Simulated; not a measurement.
**CCH3 on Mg(0001), hcp start, 2x2 cell: photoemission fingerprints**

Wanted: core-level shifts and unfolded surface bands for CCH3 on Mg(0001), hcp start, 2x2 cell.

Calculated with an electronic-structure code; DFT, PBE, plane-wave PAW, default files, scalar-relativistic.

**1. Starting point**

The cell holds 4 atoms: 4 Mg. Cell: a = 3.190 Å, b = 3.190 Å, c = 22.785 Å, α = 90.0°, β = 90.0°, γ = 60.0°. It derives from Mg. Vacuum lies along c.

**2. The clean face**

The clean face is the reference for what the added atoms change.

File input.yaml:

```yaml
crystal:
  lattice:
    - [3.19, 0.0, 0.0]
    - [1.595, 2.7626210381, 0.0]
    - [0.0, 0.0, 22.785]
  atoms:
    - { symbol: Mg, position: [0.0, 0.0, 0.670836076] }
    - { symbol: Mg, position: [0.666666667, 0.666666667, 0.556945359] }
    - { symbol: Mg, position: [0.0, 0.0, 0.443054641] }
    - { symbol: Mg, position: [0.666666667, 0.666666667, 0.329163924] }
kpoints:
  mp_grid: { grid: [18, 18, 1] }
scf:
  occupations: { method: fermi_dirac, width: 0.05 }
  n_extra_bands: 12
hamiltonian:
  xc: pbe
  pseudopotentials: { kind: paw }
output:
  forces: true
  write_potential: true
  volumetric_format: []
  dos:
    projected: true
    de: 0.05
    e_range: [-30, 12]
    method: { smearing: { sigma: 0.1, scheme: gaussian } }
efield:
  axis: 3
  dipole_correction: true
relax:
  f_tol: 0.03
  max_steps: 50
  constraints: [{ sites: [2, 3] }]
```

Run with:

```sh
$ dft run input.yaml --threads 8 --pin off --max-ram 20480MiB --backend cpu --events-out ev --progress --plain --runs-dir out
```

Numbers of over 12 decimals in the logs are rounded to 6 here.

Log:

```text
scf.n_extra_bands = 12 over 20 filled bands (N_el = 40.0): the run solves 32 bands
Engine: dft, aarch64-unknown-linux-gnu
Pseudopotentials: kind: paw
Pseudopotential: Mg, paw, valence charge 10, recommended cutoff 420 eV (normal), Mg.paw
Functional definition: PBE
  parameter kappa = 0.804
  parameter beta = 0.066725
  exchange = pbe_x(kappa = kappa, mu = beta*pi^2/3)
  correlation = pbe_c(beta = beta)
Crystal: 4 atoms, lattice volume = 200.799 Å³
Basis set: ecut = 420 eV, 3977 PW (Γ), exchange–correlation on 48×48×320 points (8 copies of the dense FFT grid, shifted against one another)
Bands: 32, of which v1, the nominal top of the filled ones, is band 20 counted from 1 (19 counted from 0)
Symmetry: 6 space group operations
k-points: 37 of 324 (time reversal used)
Non-local potential: Mg, projectors of the file, l = 0: 3, l = 1: 2, l = 2: 1
PAW form: soft (Blöchl's): semilocal exchange-correlation on the pseudo side does not see the compensation charge
PAW one-centre angular grid: Mg, 110 points (default); XC on 64 Gauss nodes
Initial density: superposition of atomic densities (neutral atoms: chi_scale 0, normalization atom), corrected by the library's trained network
Initial wavefunctions: pseudopotential atomic-orbital guess
Functional: x = pbe(κ = 0.804, μ = 0.219515), c = pbe(β = 0.066725)
SCF iter   1: F=—  HF=-7694.609255 eV  |F-HF|=—  |Δ(HF+E_count)|=         —  Δρ=7.13e-4  dr2=4.73e-3  ethr=1.77e-3  p=0.000 e·Å  D=2.50e-14 V/Å  ΔV_dip=-0.00 eV  dr2_dipole=4.46e-8  V_vac-E_F(+/−)=3.83/3.83 eV  ⟨swp⟩=6.4  Hψ=6165  notcnv=0  defer=62
efield: sawtooth ramp at fractional position 0.9500 (placed from the atoms, in the widest stretch of the axis that holds none; the zero of the levels goes with the place), width 0.1000; the density the first Hamiltonian is built on has a dipole p = 0.000 e·Å; the dipole correction subtracts the counter field D = 2.50e-14 V/Å, which shifts the + side's vacuum level by -0.00 eV against the − side's; the planar-averaged density in the ramp window peaks in size at 5.0e-5 e/Å³
preconditioner: auto → LDOS  [metal: Δε(μ)=0.086 eV  Ē_g=7.186 eV  σ=0.050 eV  W_gap=0.35  n_scr=14 (ndim 8)  ℏωp=7.4 eV  f_vac=0.481  D(μ)=1.95/eV (n_scr^D=8)  β→1.0]
SCF iter   2: F=—  HF=-7694.609484 eV  |F-HF|=—  |Δ(HF+E_count)|=   2.28e-4  Δρ=2.75e-4  dr2=3.71e-4  ethr=1.18e-5  p=-0.000 e·Å  D=-3.93e-6 V/Å  ΔV_dip=0.00 eV  dr2_dipole=2.84e-8  V_vac-E_F(+/−)=3.79/3.79 eV  ⟨swp⟩=2.0  Hψ=1850  notcnv=0  defer=164
SCF iter   3: F=—  HF=-7694.609467 eV  |F-HF|=—  |Δ(HF+E_count)|=   1.61e-5  Δρ=1.05e-4  dr2=5.28e-5  ethr=9.26e-7  p=0.000 e·Å  D=2.16e-7 V/Å  ΔV_dip=-0.00 eV  dr2_dipole=3.48e-9  V_vac-E_F(+/−)=3.77/3.77 eV  ⟨swp⟩=3.0  Hψ=1891  notcnv=0  defer=164
iter 4 did not close the SCF: its close was put off for the readings that it lacked (scf_convergence_deferred on its scf_iter line)
SCF iter   4: F=-7694.609465 eV  HF=-7694.609464 eV  |F-HF|=4.17e-7  |Δ(HF+E_count)|=   3.18e-6  Δρ=1.62e-5  dr2=1.03e-6  ethr=1.32e-7  p=0.000 e·Å  D=8.22e-7 V/Å  ΔV_dip=-0.00 eV  dr2_dipole=2.45e-10  V_vac-E_F(+/−)=3.76/3.76 eV  ⟨swp⟩=3.0  Hψ=1864  notcnv=0  defer=164
iter 5 did not close the SCF: its close was put off for the readings that it lacked (scf_convergence_deferred on its scf_iter line)
SCF iter   5: F=-7694.609465 eV  HF=-7694.609465 eV  |F-HF|=2.46e-8  |Δ(HF+E_count)|=   7.02e-7  Δρ=4.33e-6  dr2=6.75e-8  ethr=2.57e-9  p=0.000 e·Å  D=1.82e-7 V/Å  ΔV_dip=-0.00 eV  dr2_dipole=3.57e-12  V_vac-E_F(+/−)=3.76/3.76 eV  ⟨swp⟩=2.1  Hψ=1616  notcnv=0  defer=164
SCF iter   6: F=-7694.609465 eV  HF=-7694.609465 eV  |F-HF|=2.17e-9  |Δ(HF+E_count)|=  9.82e-11  Δρ=1.92e-6  dr2=4.50e-9  ethr=1.69e-10  p=-0.000 e·Å  D=-1.12e-8 V/Å  ΔV_dip=0.00 eV  dr2_dipole=1.85e-12  V_vac-E_F(+/−)=3.76/3.76 eV  ⟨swp⟩=11.4  Hψ=7279  notcnv=0
SCF 1 converged in 6 iterations: F = -7694.609465 eV  dr2 = 4.50e-9
  greatest PAW one-centre occupation: 1.000 electrons in one spin orbital (limit 2), on the Mg atom at site 1 (counted from 0), in its partial waves of l = 0
relax step   1: F+E_penalty+E_count = -7694.60946500 eV  Δ(F+E_penalty+E_count) = +0.000e0 eV  max|allowed force component| = 4.974e-2 eV/Å  Δτ_max = 0.0000 Å  (6 SCF iters, dr2 threshold 2.25e-5 eV, accepted)
Initial density: handed on by an earlier stage of this run
Initial wavefunctions: those handed on with the density
iter 1 solved again at ethr=6.86e-6 eV; its pass at ethr=3.10e-3 eV (dr2=2.74e-3 eV) is discarded
SCF iter   1: F=—  HF=-7694.610398 eV  |F-HF|=—  |Δ(HF+E_count)|=         —  Δρ=2.56e-4  dr2=9.58e-4  ethr=6.86e-6  p=0.000 e·Å  D=2.34e-7 V/Å  ΔV_dip=-0.00 eV  dr2_dipole=1.75e-5  V_vac-E_F(+/−)=3.76/3.76 eV  ⟨swp⟩=2.4  Hψ=3967  notcnv=0  defer=173
efield: sawtooth ramp at fractional position 0.9500 (handed on by an earlier solve), width 0.1000; the density the first Hamiltonian is built on has a dipole p = 0.000 e·Å; the dipole correction subtracts the counter field D = 2.34e-7 V/Å, which shifts the + side's vacuum level by -0.00 eV against the − side's; the planar-averaged density in the ramp window peaks in size at 6.9e-6 e/Å³
preconditioner: auto → LDOS  [metal: Δε(μ)=0.022 eV  Ē_g=7.142 eV  σ=0.050 eV  W_gap=0.11  n_scr=14 (ndim 8)  ℏωp=7.4 eV  f_vac=0.478  D(μ)=2.05/eV (n_scr^D=8)  β→1.0]
SCF iter   2: F=—  HF=-7694.610327 eV  |F-HF|=—  |Δ(HF+E_count)|=   7.11e-5  Δρ=9.33e-5  dr2=1.14e-4  ethr=2.39e-6  p=-0.000 e·Å  D=-1.40e-4 V/Å  ΔV_dip=0.00 eV  dr2_dipole=2.04e-5  V_vac-E_F(+/−)=3.76/3.76 eV  ⟨swp⟩=1.8  Hψ=1146  notcnv=0  defer=173
SCF iter   3: F=—  HF=-7694.610326 eV  |F-HF|=—  |Δ(HF+E_count)|=   1.20e-6  Δρ=2.59e-5  dr2=5.72e-6  ethr=2.86e-7  p=0.000 e·Å  D=5.43e-5 V/Å  ΔV_dip=-0.00 eV  dr2_dipole=2.21e-8  V_vac-E_F(+/−)=3.76/3.76 eV  ⟨swp⟩=2.0  Hψ=1203  notcnv=0  defer=173
SCF iter   4: F=—  HF=-7694.610326 eV  |F-HF|=—  |Δ(HF+E_count)|=   4.01e-7  Δρ=5.63e-6  dr2=2.48e-7  ethr=1.43e-8  p=0.000 e·Å  D=1.01e-4 V/Å  ΔV_dip=-0.00 eV  dr2_dipole=2.37e-9  V_vac-E_F(+/−)=3.76/3.76 eV  ⟨swp⟩=2.0  Hψ=1154  notcnv=0  defer=173
SCF iter   5: F=-7694.610326 eV  HF=-7694.610326 eV  |F-HF|=3.82e-9  |Δ(HF+E_count)|=   4.16e-8  Δρ=1.44e-6  dr2=7.47e-9  ethr=2.50e-10  p=0.000 e·Å  D=1.30e-4 V/Å  ΔV_dip=-0.00 eV  dr2_dipole=9.57e-10  V_vac-E_F(+/−)=3.76/3.76 eV  ⟨swp⟩=13.9  Hψ=7284  notcnv=0
SCF 2 converged in 5 iterations: F = -7694.610326 eV  dr2 = 7.47e-9
  greatest PAW one-centre occupation: 1.000 electrons in one spin orbital (limit 2), on the Mg atom at site 2 (counted from 0), in its partial waves of l = 0
relax step   2: F+E_penalty+E_count = -7694.61032568 eV  Δ(F+E_penalty+E_count) = -8.607e-4 eV  max|allowed force component| = 1.373e-2 eV/Å  Δτ_max = 0.0300 Å  (5 SCF iters, accepted)
NSCF: frozen V_eff on 37 k-points
the band table was solved once a step of the walk had ended and its energy, with any forces and stress, was formed, with the checks that follow a solve (6766 applications of the Hamiltonian). They found nothing against the state; the energy, forces and stress were not computed again (output.eigenvalues in the input reference)
WARN: The output density's exchange-correlation potential varies sharply where the density is thin. Do not read a vacuum level from v_tot or v_xc, or from such a field of the output density. On a cell that repeats whose density bears no net charge and no dipole along the vacuum's axis use v_es (v_loc + v_h of the components); under efield.dipole_correction with no amplitude use v_es + v_field, which holds any externa [...]
SCF converged after 5 iterations
Free energy (F): -7694.610326 eV
Harris-Foulkes:  -7694.610326 eV  (|F-HF|=3.82e-9)
Internal energy: -7694.593863 eV  (E = F + TS)
E sigma→0 (E₀):  -7694.602094 eV
Entropy (-TS):   -0.016463 eV (-4.116 meV/atom)
Fermi energy:    0.592899 eV
Dipole field:    D = 0.000172 V/Å  (p = 0.000190 e·Å, saw-weighted, corrected)
Work function:   Φ+ = 3.7569 eV   Φ− = 3.7608 eV
Levels:          The Fermi level and band energies are counted from a zero that moves with the ramp; work functions are not
--- Per-component energies (eV) ---
  E_band       = -1631.482532
  E_kinetic    = 297.877345
  E_local      = -25631.497571  (includes V_loc(G=0)·N_el)
  E_nonlocal   = 383.031332
  E_hartree    = 11788.987731
  E_xc         = -112.358809
  E_vxc        = -144.879235  (∫ρ·V_xc dr)
  E_paw        = -1170.506755  (= ΣΔE_a)
  E_vpaw       = -113.982695  (= ΣTr[D̂ρ^β])
  E_aug_tail   = -0.000014  (compensation charges beyond the density's cutoff)
  E_efield     = 0.000000  (sawtooth field / dipole correction)
  E_vefield    = -0.000057  (∫n·V_field dr)
  E_ewald      = 6749.872877
  E_smearing   = -0.016463  (= −TS)
  E_closure    = -0.000000  (closes the sum)
  Σ components = -7694.610326   (vs F -7694.610326, Δ=0.00e0)
--- Forces (eV/Å), atoms counted from 1 ---
  atom   1  Mg     0.00000000    -0.00000000     0.01373073
  atom   2  Mg    -0.00000000     0.00000000    -0.01101555
  atom   3  Mg     0.00000000    -0.00000000     0.04485270
  atom   4  Mg    -0.00000000     0.00000000    -0.04757125
  max |Σ_I F_I| component: 3.38e-6 eV/Å
--- Band table (eV; the first three rows and the last of 37) ---
  k-point 0: bands = [... 16 lower, -6.0067, -5.2160, -3.9274, -2.1723, -0.4125, 1.7848, 3.3578, 4.3668, ... 8 higher]
  k-point 1: bands = [... 16 lower, -5.9456, -5.1553, -3.8673, -2.1125, -0.3558, 1.8422, 3.4164, 4.4257, ... 8 higher]
  k-point 2: bands = [... 16 lower, -5.7626, -4.9735, -3.6872, -1.9334, -0.1855, 2.0136, 3.5914, 4.6018, ... 8 higher]
  k-point 36: bands = [... 16 lower, 0.2973, 0.3234, 0.3321, 1.0002, 1.0056, 1.0143, 2.1722, 2.8225, ... 8 higher]
--- Relaxed structure (2 steps of the walk, 2 accepted, 0 SCFs on fresh bases) ---
  F+E_penalty+E_count = -7694.61032568 eV   max|allowed force component| = 1.373e-2 eV/Å
  atoms:
    - { symbol: Mg, position: [0, 0.0, 0.672154] }
    - { symbol: Mg, position: [0.666667, 0.666667, 0.557087] }
    - { symbol: Mg, position: [0.0, 0.0, 0.443054641] }
    - { symbol: Mg, position: [0.666667, 0.666667, 0.329163924] }
```

Run time: 3.8 s. Hardware: 8 threads of Arm Neoverse V2, shared host; peak memory 0.76 GiB; 28 s of CPU time.

The steps of the relaxation:

```tsv
step	energy less that of the first step (eV)	largest force component (eV/Å)
1	0.0000	0.0497
2	-0.0009	0.0137
```

Forces are held to the 6 operations that the run works with; a distortion that breaks them can't arise in this run.

The atoms that moved most (Å):

```tsv
atom	dx	dy	dz	length
Mg1	0.000	0.000	0.030	0.030
```

Final coordinates:

```xyz
4
Lattice="3.1900 0.0000 0.0000 1.5950 2.7626 0.0000 0.0000 0.0000 22.7850" Properties=species:S:1:pos:R:3
Mg    0.0000    0.0000   15.3150
Mg    3.1900    1.8417   12.6932
Mg    0.0000    0.0000   10.0950
Mg    3.1900    1.8417    7.5000
```

Numbers from this step:

```yaml
free_energy: -7694.6103 eV
energy_at_zero_smearing: -7694.6021 eV
smearing_term_ts: 0.01646 eV
fermi_energy: 0.5929 eV
symmetry_operations: 6
zero_of_energy: Fermi level
share_of_occupied_states_in_no_projected_shell: 0.2668 of the occupied states in the window
dos_at_the_fermi_level: 2.031 states/eV/cell
work_function_upper_face: 3.757 eV
work_function_lower_face: 3.760 eV
```

This run's widths, added to any smearing of the DOS itself: Gaussian 0.6 eV, Lorentzian 0.2 eV. The intensity by binding energy, zero at the Fermi level; values in % of the maximum within 13 eV:

```tsv
binding energy (eV)	21.2 eV	100 eV	1486.7 eV	9251.7 eV
-1.0	2.13	2.72	2.06	2.00
-0.5	6.13	8.71	5.83	5.54
0.0	28.7	44.0	27.0	25.3
0.5	56.1	80.9	53.2	50.5
1.0	76.7	93.3	74.9	73.1
1.5	87.7	94.8	86.4	85.4
2.0	98.1	99.2	98.0	97.8
2.5	96.8	95.0	96.8	97.0
3.0	89.3	86.8	89.0	89.1
3.5	85.4	82.1	85.1	85.3
4.0	83.0	78.8	83.1	83.4
4.5	70.5	64.7	72.1	72.9
5.0	55.9	48.8	58.9	60.4
5.5	48.2	40.8	51.6	53.2
6.0	30.7	23.9	34.7	36.4
6.5	15.9	11.4	18.6	19.8
7.0	4.25	3.25	4.85	5.11
7.5	1.51	1.30	1.63	1.69
8.0	0.965	0.863	1.02	1.05
```

Maxima picked by a test of local sharpness, so broad peaks and shoulders can be missing; peaks within 0.45 eV of a curve's cut are left out. Valence peaks, by row:

```tsv
photon energy (eV)	binding energy (eV)	height (% of the maximum within 13 eV)	main shell	its share (%)
21.2	3.6	85.66	Mg 3s	99.33
21.2	2.2	100	Mg 3s	98.02
100	2.1	100	Mg 3s	89.76
1487	3.6	85.48	Mg 3s	99.67
1487	2.2	100	Mg 3s	99.02
9252	3.6	85.66	Mg 3s	99.96
9252	2.2	100	Mg 3s	99.89
```

From the Fermi level. Planar mean, electrostatic potential against z:

```tsv
z (Å)	planar mean, electrostatic potential (eV)
0.0	3.76
0.5	3.76
1.0	3.76
1.5	3.76
2.0	3.76
2.5	3.76
3.0	3.76
3.5	3.76
4.0	3.75
4.5	3.71
5.0	3.61
5.5	3.31
6.0	2.47
6.5	0.284
7.0	-5.27
7.5	-11.7
8.0	-5.12
8.5	0.186
9.0	0.584
9.5	-3.55
10.0	-11.4
10.5	-6.86
11.0	-0.309
11.5	0.865
12.0	-2.20
12.5	-10.4
13.0	-8.68
13.5	-1.04
14.0	0.994
14.5	-0.962
15.0	-8.52
15.5	-10.6
16.0	-2.49
16.5	1.33
17.0	2.88
17.5	3.46
18.0	3.66
18.5	3.73
19.0	3.75
19.5	3.75
20.0	3.76
20.5	3.76
21.0	3.76
21.5	3.76
22.0	3.76
22.5	3.76
```

Recipe: projected DOS times atomic cross section and asymmetry factor (linear light, 0° from the polarisation), occupied states only, Fermi edge at 300 K, a Lorentzian width of 0.2 eV growing by 0 eV per eV of binding energy, and a resolution of 0.6 eV. Each atom is damped by exp[−depth/(λ cos θ)], θ = 75° from the normal, λ from the universal curve. Curves are cut 10 eV under the photon energy, above any shell that the free atom's threshold puts out of reach, or at the lower edge of the window: 8.3 eV at 21.2 eV, 8.3 eV at 100 eV, 8.3 eV at 1486.7 eV and 8.3 eV at 9251.7 eV. Matrix elements of the solid and inelastic losses aren't modelled, nor non-dipole terms, which matter above 3 keV.

Share of each shell in the spectrum's area (%), by photon energy:

```tsv
shell	21.2 eV	100 eV	1486.7 eV	9251.7 eV
Mg 3s	96.8	85.3	98.4	99.8
Mg 3p*	3.2	14.7	1.6	0.2
```

Cross sections used, in Mb an electron:

```tsv
shell	21.2 eV	100 eV	1486.7 eV	9251.7 eV
Mg 3s	0.12	0.029	1.8e-4	1.4e-6
Mg 3p*	0.039	0.016	1.3e-5	1.7e-8
```

At the Fermi level the DOS is 2.03 states/eV a cell.

[end of part 1 of 4]

[Logs are printed without paths, hosts, clocks, repeated set-up lines and the standing remarks that a program may print on its own settings, such as how far it seeks lower states.]

[Hosts, paths, dates, database ids (printed as entryN), source tags and the programs' standing remarks are cut or masked in the printed files.]

[Maps of the electrostatic potential energy from the program leave out the sawtooth potential of an applied field or a dipole correction, so their vacuum need not be flat; work functions include it.]
